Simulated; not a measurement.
# The 2H-VS2 monolayer between two gates, part 3 of 4

Wanted: Fermi level and gate voltage of the 2H-VS2 monolayer as it is charged.

Plane-wave DFT, PBE-D3(BJ), built-in PAW.

So far. Step 6 (Gated layer, added electrons -4×10¹³ per cm²): Against the uncharged case this takes -1.29 V.

### 7. Gated layer, added electrons -7×10¹³ per cm²

Contents of input.yaml:

```yaml
crystal:
  lattice:
    - [3.1421592356, 0.0, 0.0]
    - [-1.5710796178, 2.7211897207, 0.0]
    - [0.0, 0.0, 36.1848471471]
  atoms:
    - { symbol: S, position: [0.3333333333, 0.6666666667, 0.4587555651], spin: -0.02 }
    - { symbol: V, position: [0.0, 0.0, 0.5], spin: 0.74 }
    - { symbol: S, position: [0.3333333333, 0.6666666667, 0.5412444349], spin: -0.02 }
  periodic: [true, true, false]
  symmetry: { detect: true }
magnetization:
  spin_polarized: true
total_charge: 0.059852
kpoints:
  mp_grid: { grid: [54, 54, 1] }
  band_path:
    path: [[0, 0, 0], [0.5, 0, 0], [0.33333333, 0.33333333, 0], [0, 0, 0]]
    npoints: 16
hamiltonian:
  xc: pbe
  dispersion: d3bj
scf:
  occupations: { method: fermi_dirac, width: 0.02585 }
  convergence: { dr2_threshold: 1.0e-10 }
output:
  forces: true
  eigenvalues: true
  write_potential: true
  write_density: true
  volumetric_format: npy
external_charges:
  - { charge: 0, barrier: 10, axis: 3, height: 22.585, sigma: 0.25 }
  - { charge: -0.029926, axis: 3, height: 24.085, sigma: 0.42 }
  - { charge: 0, barrier: 10, axis: 3, height: 13.6, sigma: 0.25 }
  - { charge: -0.029926, axis: 3, height: 12.1, sigma: 0.42 }
```

On the command line:

```console
$ dft run input.yaml --threads 4 --pin off --max-ram 12288MiB --backend cpu --events-out ev --progress --plain --runs-dir out
```

Numbers of over 12 decimals in the logs are rounded to 6 here.

What it wrote:

```text
[...]
Crystal: 3 atoms, lattice volume = 309.395 Å³
Basis set: ecut = 420 eV, 5989 PW (Γ), exchange–correlation on 48×48×486 points (8 copies of the dense FFT grid, shifted against one another)
Bands: 17, of which v1, the nominal top of the filled ones, is band 12 counted from 1 (11 counted from 0)
Symmetry: 6 space group operations
k-points: 271 of 2916 (time reversal used)
[...]
k-point 0 ↑: bands = [... 8 lower, -10.2045, -9.5437, -9.1328, -9.1328, -8.0086, -5.4432, -5.4432, -5.2954, ... 1 higher]
  k-point 1 ↑: bands = [... 8 lower, -10.2010, -9.5641, -9.1400, -9.1188, -8.0107, -5.4557, -5.4376, -5.3125, ... 1 higher]
  k-point 2 ↑: bands = [... 8 lower, -10.1907, -9.6184, -9.1612, -9.0842, -8.0173, -5.4916, -5.4210, -5.3621, ... 1 higher]
  k-point 270 ↓: bands = [... 8 lower, -12.2634, -11.2752, -11.1092, -9.4672, -7.2867, -6.1225, -5.3156, -5.0413, ... 1 higher]
[key lines of the parts left out:]
SCF converged after 14 iterations
Magnetization: 0.9340 μB (12.9371 up, 12.0031 down)
Free energy (F): -4719.645847 eV
Fermi energy:    -8.126924 eV
```

The job ended after 2.3 min (4 threads of Arm Neoverse V1, shared host; peak memory 2.5 GiB).

Deep bands are left out, so band numbers here count from the lowest band kept and differ from the log's. Electronic bands along the path, in eV, zero at the Fermi level; # counts the bands kept:

```csv
point,up #5,up #6,up #7,up #8,down #4,down #5,down #6,down #7
Γ,-1.01,-1.01,0.12,2.68,-1.40,-0.75,-0.75,1.03
halfway,-1.54,-1.05,-0.47,1.73,-1.65,-1.20,-1.02,0.39
M,-1.36,-0.93,-0.67,1.28,-2.29,-1.24,-0.86,0.11
halfway,-2.42,-1.38,-0.25,1.21,-2.68,-2.29,-1.25,0.53
K,-3.03,-1.50,0.02,0.92,-3.15,-2.98,-1.34,0.84
halfway,-1.82,-0.83,-0.52,1.58,-2.32,-1.57,-0.78,0.34
Γ,-1.01,-1.01,0.12,2.68,-1.40,-0.75,-0.75,1.03
```

Against the uncharged case this takes -2.27 V.

### 8. Gated layer, added electrons -11×10¹³ per cm²

Changes to input.yaml since step 7:

```diff
@@ -13,3 +13,3 @@
   spin_polarized: true
-total_charge: 0.059852
+total_charge: 0.094054
 kpoints:
@@ -33,4 +33,4 @@
   - { charge: 0, barrier: 10, axis: 3, height: 22.585, sigma: 0.25 }
-  - { charge: -0.029926, axis: 3, height: 24.085, sigma: 0.42 }
+  - { charge: -0.047027, axis: 3, height: 24.085, sigma: 0.42 }
   - { charge: 0, barrier: 10, axis: 3, height: 13.6, sigma: 0.25 }
-  - { charge: -0.029926, axis: 3, height: 12.1, sigma: 0.42 }
+  - { charge: -0.047027, axis: 3, height: 12.1, sigma: 0.42 }
```

What it wrote:

```text
[...]
Crystal: 3 atoms, lattice volume = 309.395 Å³
Basis set: ecut = 420 eV, 5989 PW (Γ), exchange–correlation on 48×48×486 points (8 copies of the dense FFT grid, shifted against one another)
Bands: 17, of which v1, the nominal top of the filled ones, is band 12 counted from 1 (11 counted from 0)
Symmetry: 6 space group operations
k-points: 271 of 2916 (time reversal used)
[...]
k-point 0 ↑: bands = [... 8 lower, -11.4814, -10.7603, -10.4134, -10.4134, -9.2571, -6.7163, -6.7163, -6.5644, ... 1 higher]
  k-point 1 ↑: bands = [... 8 lower, -11.4779, -10.7847, -10.4206, -10.3954, -9.2594, -6.7288, -6.7107, -6.5813, ... 1 higher]
  k-point 2 ↑: bands = [... 8 lower, -11.4675, -10.8466, -10.4417, -10.3530, -9.2664, -6.7646, -6.6942, -6.6303, ... 1 higher]
  k-point 270 ↓: bands = [... 8 lower, -13.5317, -12.5282, -12.3715, -10.7200, -8.5826, -7.4366, -6.5896, -6.3330, ... 1 higher]
[key lines of the parts left out:]
SCF converged after 14 iterations
Magnetization: 0.9033 μB (12.9046 up, 12.0013 down)
Free energy (F): -4719.352057 eV
Fermi energy:    -9.440414 eV
```

It took 2.3 min on 4 threads; peak memory 2.5 GiB.

Running mean over a fixed 2.5 Å (it still follows the layers) of the planar mean; beyond a gate it holds the 10 eV model barrier. Table of electron's electrostatic potential energy less the Fermi level by z:

```csv
z (Å),electron's electrostatic potential energy less the Fermi level (eV)
4,19.4
5,19.4
6,19.4
7,19.4
8,19.4
9,19.4
10,19.4
11,19.4
12,19.1
13,15.9
14,10.9
15,4.87
16,-1.03
17,-6.48
18,-7.65
19,-7.23
20,-1.96
21,3.68
22,9.92
23,15.0
24,18.9
25,19.4
26,19.4
27,19.4
28,19.4
29,19.4
30,19.4
31,19.4
32,19.4
```

Against the uncharged case this takes -3.58 V.

### 9. Gated layer, added electrons 2×10¹³ per cm²

input.yaml, the sections that differ from step 8:

```yaml
total_charge: -0.0171
output:
  forces: true
  eigenvalues: true
  dos: { projected: true, e_range: [-3, 3], de: 0.01 }
  write_potential: true
  write_density: true
  volumetric_format: npy
  elf: true
external_charges:
  - { charge: 0, barrier: 10, axis: 3, height: 22.585, sigma: 0.25 }
  - { charge: 0.00855, axis: 3, height: 24.085, sigma: 0.42 }
  - { charge: 0, barrier: 10, axis: 3, height: 13.6, sigma: 0.25 }
  - { charge: 0.00855, axis: 3, height: 12.1, sigma: 0.42 }
# crystal, magnetization, kpoints, hamiltonian, scf: as in step 8
```

What it wrote:

```text
[...]
Crystal: 3 atoms, lattice volume = 309.395 Å³
Basis set: ecut = 420 eV, 5989 PW (Γ), exchange–correlation on 48×48×486 points (8 copies of the dense FFT grid, shifted against one another)
Bands: 17, of which v1, the nominal top of the filled ones, is band 13 counted from 1 (12 counted from 0)
Symmetry: 6 space group operations
k-points: 271 of 2916 (time reversal used)
[...]
--- Band table (eV; the first three rows and the last of 542) ---
  k-point 0 ↑: bands = [... 9 lower, -6.8436, -6.2821, -6.2821, -5.2218, -2.6113, -2.6113, -2.4712, -2.4712]
  k-point 1 ↑: bands = [... 9 lower, -6.8578, -6.2894, -6.2744, -5.2237, -2.6239, -2.6057, -2.4888, -2.4786]
  k-point 2 ↑: bands = [... 9 lower, -6.8981, -6.3107, -6.2542, -5.2294, -2.6601, -2.5890, -2.5399, -2.5006]
  k-point 270 ↓: bands = [... 9 lower, -8.4947, -8.3045, -6.6872, -4.4318, -3.2210, -2.4929, -2.1948, -1.2090]
[key lines of the parts left out:]
SCF converged after 14 iterations
Magnetization: 0.9648 μB (12.9910 up, 12.0261 down)
Free energy (F): -4720.154655 eV
Fermi energy:    -5.213204 eV
```

Run time: 2.3 min. Hardware: 4 threads; peak memory 2.5 GiB; 9.1 min of CPU time.

Against the uncharged case this takes +0.64 V.

### 10. Gated layer, added electrons 6×10¹³ per cm²

Changes to input.yaml since step 9:

```diff
@@ -13,3 +13,3 @@
   spin_polarized: true
-total_charge: -0.0171
+total_charge: -0.051302
 kpoints:
@@ -35,4 +35,4 @@
   - { charge: 0, barrier: 10, axis: 3, height: 22.585, sigma: 0.25 }
-  - { charge: 0.00855, axis: 3, height: 24.085, sigma: 0.42 }
+  - { charge: 0.025651, axis: 3, height: 24.085, sigma: 0.42 }
   - { charge: 0, barrier: 10, axis: 3, height: 13.6, sigma: 0.25 }
-  - { charge: 0.00855, axis: 3, height: 12.1, sigma: 0.42 }
+  - { charge: 0.025651, axis: 3, height: 12.1, sigma: 0.42 }
```

What it wrote:

```text
[...]
Crystal: 3 atoms, lattice volume = 309.395 Å³
Basis set: ecut = 420 eV, 5989 PW (Γ), exchange–correlation on 48×48×486 points (8 copies of the dense FFT grid, shifted against one another)
Bands: 17, of which v1, the nominal top of the filled ones, is band 13 counted from 1 (12 counted from 0)
Symmetry: 6 space group operations
k-points: 271 of 2916 (time reversal used)
[...]
--- Band table (eV; the first three rows and the last of 542) ---
  k-point 0 ↑: bands = [... 9 lower, -5.6532, -5.0218, -5.0218, -3.9784, -1.3609, -1.3609, -1.2200, -1.2200]
  k-point 1 ↑: bands = [... 9 lower, -5.6655, -5.0290, -5.0161, -3.9801, -1.3735, -1.3552, -1.2378, -1.2273]
  k-point 2 ↑: bands = [... 9 lower, -5.7008, -5.0505, -5.0010, -3.9854, -1.4098, -1.3385, -1.2894, -1.2492]
  k-point 270 ↓: bands = [... 9 lower, -7.2708, -7.0689, -5.4664, -3.1857, -1.9718, -1.2571, -0.9526, 0.0340]
[key lines of the parts left out:]
SCF converged after 14 iterations
Magnetization: 0.9403 μB (12.9958 up, 12.0555 down)
Free energy (F): -4720.314072 eV
Fermi energy:    -3.940308 eV
```

Run time: 2.3 min. Hardware: 4 threads; peak memory 2.5 GiB; 9.1 min of CPU time.

The density of states has structure finer than the step of the table below, so its rows give means over 0.1 eV, whole bins alone (the curve runs from -3 to 1.99 eV). Peaks (eV: height): total -2.56: 3.44, -1.54: 6.71, -1.51: 6.17, -1.42: 7.27, 1.23: 3.74, 1.42: 3.80, 1.53: 5.95; up -1.83: 2.24, -1.54: 5.07, -1.39: 2.24, -0.62: 3.36, 1.23: 3.74, 1.42: 3.80, 1.53: 5.95; down -2.38: 2.04, -1.51: 3.40, -1.42: 5.80, -0.85: 1.95, 0.23: 2.98.

The density of states by energy, zero at the Fermi level; means over each step; values in states/eV a cell:

```csv
energy (eV),total,up,down
-2.9,2.43,1.30,1.12
-2.8,2.47,1.31,1.16
-2.7,2.54,1.36,1.18
-2.6,2.87,1.65,1.22
-2.5,2.73,1.42,1.31
-2.4,2.75,1.14,1.61
-2.3,2.29,1.02,1.27
-2.2,2.04,0.965,1.08
-2.1,2.16,1.18,0.983
-2.0,2.14,1.21,0.926
-1.9,2.31,1.41,0.895
-1.8,2.45,1.57,0.883
-1.7,2.23,1.25,0.979
-1.6,3.49,2.16,1.33
-1.5,5.49,2.97,2.52
-1.4,5.99,1.87,4.12
-1.3,3.76,1.50,2.26
-1.2,3.20,1.33,1.87
-1.1,2.87,1.28,1.59
-1.0,2.86,1.53,1.33
-0.9,1.64,0.344,1.29
-0.8,1.20,0.884,0.313
-0.7,1.35,1.35,0
-0.6,2.26,2.26,0
-0.5,1.50,1.50,0
-0.4,1.22,1.22,0
-0.3,0.997,0.997,0
-0.2,0.850,0.850,0
-0.1,0.811,0.810,1.7e-4
0.0,1.14,0.102,1.03
0.1,1.21,0,1.21
0.2,2.04,0,2.04
0.3,1.53,0,1.53
0.4,1.12,0,1.12
0.5,0.912,0,0.912
0.6,0.773,0,0.773
0.7,0.676,0,0.676
0.8,0.439,0.00158,0.438
0.9,0.585,0.279,0.306
1.0,0.393,0.393,0
1.1,0.563,0.563,0
1.2,1.52,1.52,0
1.3,1.54,1.54,0
1.4,1.82,1.82,0
1.5,3.44,3.44,0
1.6,2.56,2.56,0
1.7,1.56,1.56,0
1.8,1.16,1.16,0
1.9,0.942,0.942,0
```

Against the uncharged case this takes +1.92 V.

### 11. The series together

This step: plane-wave DFT, PBE-D3(BJ), built-in PAW; charging by gates.

The potential behind each gate is read from every run and counted from the uncharged case.

Voltage on the gate against the layer's Fermi level, from the uncharged case, mean of the two gates. Gate voltage against added electrons:

```csv
added electrons (10¹³ per cm²),gate voltage (V)
-11.00,-3.58
-7.00,-2.27
-4.00,-1.29
-2.00,-0.646
-1.00,-0.323
0.00,0
2.00,0.643
6.00,1.92
```

Charge step over voltage step between neighbouring densities. Total capacitance against added electrons:

```csv
added electrons (10¹³ per cm²),total capacitance (µF/cm²)
-9.00,4.88
-5.50,4.92
-3.00,4.95
-1.50,4.96
-0.50,4.97
1.00,4.98
4.00,5.03
```

The total moment by added electrons:

```csv
added electrons (1e13 /cm²),total moment (μB)
-11.00,0.903
-7.00,0.934
-4.00,0.954
-2.00,0.964
-1.00,0.967
0.00,0.969
2.00,0.965
6.00,0.940
```

By hand: 10¹³ electrons per cm² are 0.001 e/Å², which by Gauss's law end a field of 0.181 V/Å. At 11×10¹³ holes per cm², shared by two gates, the field towards a gate is 0.995 V/Å, which over the 4.5 Å from the outer atoms would drop 4.48 V; the run needs 3.58 V.

### 12. Relaxing the charged layer, added electrons 6×10¹³ per cm²

This step: plane-wave DFT, PBE-D3(BJ), built-in PAW.

The charge changes the bonds and the gates pull on the outer atoms, so the atoms are relaxed, with one height held.

input.yaml, the sections that differ from step 10:

```yaml
kpoints:
  mp_grid: { grid: [18, 18, 1] }
scf:
  occupations: { method: fermi_dirac, width: 0.05 }
  convergence: { dr2_threshold: 1.0e-09 }
relax:
  f_tol: 0.003
  max_steps: 50
  constraints: [{ site: 1, fix: z }]
output:
  write_potential: true
  write_density: true
  volumetric_format: npy
# crystal, magnetization, total_charge, hamiltonian, external_charges: as in step 10
```

What it wrote:

```text
[...]
Crystal: 3 atoms, lattice volume = 309.395 Å³
Basis set: ecut = 420 eV, 5989 PW (Γ), exchange–correlation on 48×48×486 points (8 copies of the dense FFT grid, shifted against one another)
Bands: 17, of which v1, the nominal top of the filled ones, is band 13 counted from 1 (12 counted from 0)
Symmetry: 6 space group operations
k-points: 37 of 324 (time reversal used)
[...]
Starting moments: Σ|m| = 0.78 μB on 3 of 3 sites
[...]
SCF iter   1: F=—  HF=-4719.384823 eV  |F-HF|=—  |Δ(HF+E_count)|=         —  Δρ=1.24e-2 (↑1.24e-2 ↓9.80e-3)  dr2=2.04e0  dr2_m=2.57e-2  M=0.544 μB ∫|m|=0.650 μB  β_m=0.30  ethr=3.10e-3  ⟨swp⟩=16.9  Hψ=14308  notcnv=0
[...]
SCF iter  13: F=-4720.317618 eV  HF=-4720.317618 eV  |F-HF|=2.96e-9  |Δ(HF+E_count)|=   1.06e-8  Δρ=3.28e-7 (↑3.28e-7 ↓2.52e-7)  dr2=1.42e-10  dr2_m=2.14e-10  M=0.899 μB ∫|m|=1.054 μB  ethr=3.99e-12  ⟨swp⟩=9.5  Hψ=10673  notcnv=0
SCF 1 converged in 13 iterations: F = -4720.317618 eV  dr2 = 1.42e-10
[...]
relax step   1: F+E_penalty+E_count = -4720.31761776 eV  Δ(F+E_penalty+E_count) = +0.000e0 eV  max|allowed force component| = 1.742e-2 eV/Å  Δτ_max = 0.0000 Å  (13 SCF iters, accepted)
[...]
SCF iter   7: F=-4720.317637 eV  HF=-4720.317637 eV  |F-HF|=5.40e-9  |Δ(HF+E_count)|=   1.94e-9  Δρ=1.59e-7 (↑1.59e-7 ↓1.07e-7)  dr2=2.55e-10  dr2_m=7.55e-12  M=0.897 μB ∫|m|=1.051 μB  ethr=1.21e-12  ⟨swp⟩=8.6  Hψ=9066  notcnv=0
SCF 2 converged in 7 iterations: F = -4720.317637 eV  dr2 = 2.55e-10
relax step   2: F+E_penalty+E_count = -4720.31763677 eV  Δ(F+E_penalty+E_count) = -1.902e-5 eV  max|allowed force component| = 3.545e-4 eV/Å  Δτ_max = 0.0011 Å  (7 SCF iters, accepted)
[...]
the band table was solved once a step of the walk had ended and its energy, with any forces and stress, was formed, with the checks that follow a solve (10720 applications of the Hamiltonian). They found nothing against the state; the energy, forces and stress were not computed again (output.eigenvalues in the input reference)
[...]
SCF converged after 7 iterations
Magnetization: 0.8965 μB (12.9739 up, 12.0774 down)
Absolute magnetization: 1.0507 μB (∫|ρ↑−ρ↓|, with the PAW one-centre terms)
[...]
Per-site moments (μB) at R_I (Å): [(-0.021412, 0.968733), (0.729090, 0.968733), (-0.021412, 0.968733)]
Free energy (F): -4720.317637 eV
[...]
Internal energy: -4720.307303 eV  (E = F + TS)
E sigma→0 (E₀):  -4720.312470 eV
Entropy (-TS):   -0.010334 eV (-3.445 meV/atom)
Fermi energy:    -3.948250 eV
[...]
--- Forces (eV/Å), atoms and charges each counted from 1 ---
  atom   1  S      0.00000000    -0.00000000     0.00035451
  atom   2  V     -0.00000000     0.00000000     0.00000677
  atom   3  S     -0.00000000    -0.00000000    -0.00035093
  external charge   1     0.00000000     0.00000000     0.02341016
  external charge   2     0.00000000     0.00000000    -0.00696065
  external charge   3     0.00000000     0.00000000    -0.02342057
  external charge   4     0.00000000     0.00000000     0.00696065
  max |Σ_I F_I| component, the external charges' with the atoms': 5.41e-8 eV/Å
--- Band table (eV; the first three rows and the last of 74) ---
  k-point 0 ↑: bands = [... 9 lower, -5.6430, -5.0148, -5.0148, -3.9523, -1.3519, -1.3519, -1.2046, -1.2046]
  k-point 1 ↑: bands = [... 9 lower, -5.7457, -5.0785, -4.9740, -3.9686, -1.4558, -1.3538, -1.3023, -1.2693]
  k-point 2 ↑: bands = [... 9 lower, -5.9615, -5.2504, -4.9388, -4.0296, -1.6922, -1.6643, -1.4452, -1.1728]
  k-point 36 ↓: bands = [... 9 lower, -7.2701, -7.0642, -5.4633, -3.1982, -2.0008, -1.2578, -0.9626, 0.0321]
--- Relaxed structure (2 steps of the walk, 2 accepted, 0 SCFs on fresh bases) ---
  F+E_penalty+E_count = -4720.31763677 eV   max|allowed force component| = 3.545e-4 eV/Å
  cell:  # Å, volume = 309.3953 Å³
    - [3.142159, 0.0, 0.0]
    - [-1.571080, 2.721190, 0.0]
    - [0.0, 0.0, 36.1848471471]
  atoms:
    - { symbol: S, position: [0.333333, 0.666667, 0.458785] }
    - { symbol: V, position: [0, -2.878355989888598e-17, 0.5] }
    - { symbol: S, position: [0.333333, 0.666667, 0.541215] }
```

Elapsed: 26 s, on 4 threads; peak memory 0.82 GiB; 1.7 min of CPU time.

Hardly anything moved in the relaxation; the energy changed by under 0.2 meV an atom.

Numbers from this step:

```
energy at zero smearing                                                             : -4720.3125 eV
total moment                                                                        : 0.8965 μB
site moments                                                                        : -0.02141, 0.7291, -0.02141 μB
potential beyond the upper barrier and gate, less the barrier, from the Fermi level : 3.948 eV
```

The relaxation took 2 steps and lowered the energy by 1.9e-5 eV; the largest force on the free atoms ends at 3.6e-4 eV/Å.

[end of part 3 of 4]

[Logs are printed without paths, hosts, clocks, repeated set-up lines and the standing remarks that a program may print on its own settings, such as how far it seeks lower states.]

[Hosts, paths, dates, database ids (printed as entryN), source tags and the programs' standing remarks are cut or masked in the printed files.]

[Maps of the electrostatic potential energy from the program leave out the sawtooth potential of an applied field or a dipole correction, so their vacuum need not be flat; planar profiles and work functions include it.]

[The density of states shown here was stored with 400 of the rows of the run's finer table, so its peaks can read low, often by over a quarter, or be missed, and its means over a window can be off by a tenth or more.]
